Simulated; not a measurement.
```json
{"subject": "Al(110) / 4.5 Å vacuum / Pt(110) under bias", "lattice_ang": [[2.8623, 0.0, 0.0], [0.0, 4.048, 0.0], [0.0, 0.0, 63.5239]], "atoms": [["Al", 0.0, 0.0, 0.1102], ["Al", 0.5, 0.5, 0.1327], ["Al", 0.0, 0.0, 0.1553], ["Al", 0.5, 0.5, 0.1778], ["Al", 0.0, 0.0, 0.2003], ["Al", 0.5, 0.5, 0.2228], ["Al", 0.0, 0.0, 0.2454], ["Al", 0.5, 0.5, 0.2679], ["Al", 0.0, 0.0, 0.2904], ["Al", 0.5, 0.5, 0.313], ["Al", 0.0, 0.0, 0.3355], ["Al", 0.5, 0.5, 0.358], ["Al", 0.0, 0.0, 0.3806], ["Al", 0.5, 0.5, 0.4031], ["Al", 0.0, 0.0, 0.4256], ["Al", 0.5, 0.5, 0.4481], ["Al", 0.0, 0.0, 0.4707], ["Pt", 0.0, 0.0, 0.5415], ["Pt", 0.5, 0.5, 0.562], ["Pt", 0.0, 0.0, 0.5825], ["Pt", 0.5, 0.5, 0.603], ["Pt", 0.0, 0.0, 0.6235], ["Pt", 0.5, 0.5, 0.6439], ["Pt", 0.0, 0.0, 0.6644], ["Pt", 0.5, 0.5, 0.6849], ["Pt", 0.0, 0.0, 0.7054], ["Pt", 0.5, 0.5, 0.7259], ["Pt", 0.0, 0.0, 0.7464], ["Pt", 0.5, 0.5, 0.7669], ["Pt", 0.0, 0.0, 0.7874], ["Pt", 0.5, 0.5, 0.8079], ["Pt", 0.0, 0.0, 0.8283], ["Pt", 0.5, 0.5, 0.8488], ["Pt", 0.0, 0.0, 0.8693], ["Pt", 0.5, 0.5, 0.8898]], "method": "plane-wave DFT, PBE, PAW files; density and current solved under bias between two reservoirs (Landauer), atoms on ideal sites (and 1 further level or step)", "program": "unnamed code", "settings_of_one_run": "cutoff 420 eV, 7×5×1 k-mesh, Fermi-Dirac occupations, smearing width 0.1 eV, left face Al(110), right face Pt(110), gap 4.5 A, plane to plane", "cost": "1 run, 20 min in all on 4 threads of Intel Xeon Platinum 8375C at 2.90GHz (Ice Lake), shared host (the runs of this entry)", "notes": "The program’s warnings: xc potential rough in thin density. Spin-orbit coupling is left out, which matters for Pt.", "results": {"conductance_at_0_v": "1.6e14 S/m²", "current_density_at_minus_0p6_v": "-8.08e13 A/m²", "current_density_at_minus_0p3_v": "-4.39e13 A/m²", "current_density_at_0p3_v": "4.17e13 A/m²", "current_density_at_0p6_v": "7.43e13 A/m²", "voltage_drop_at_0p6_v": "0.573 V"}}
```

[Logs are printed without paths, hosts, clocks, repeated set-up lines and the standing remarks that a program may print on its own settings, such as how far it seeks lower states.]

[Hosts, paths, dates, database ids (printed as entryN), source tags and the programs' standing remarks are cut or masked in the printed files.]
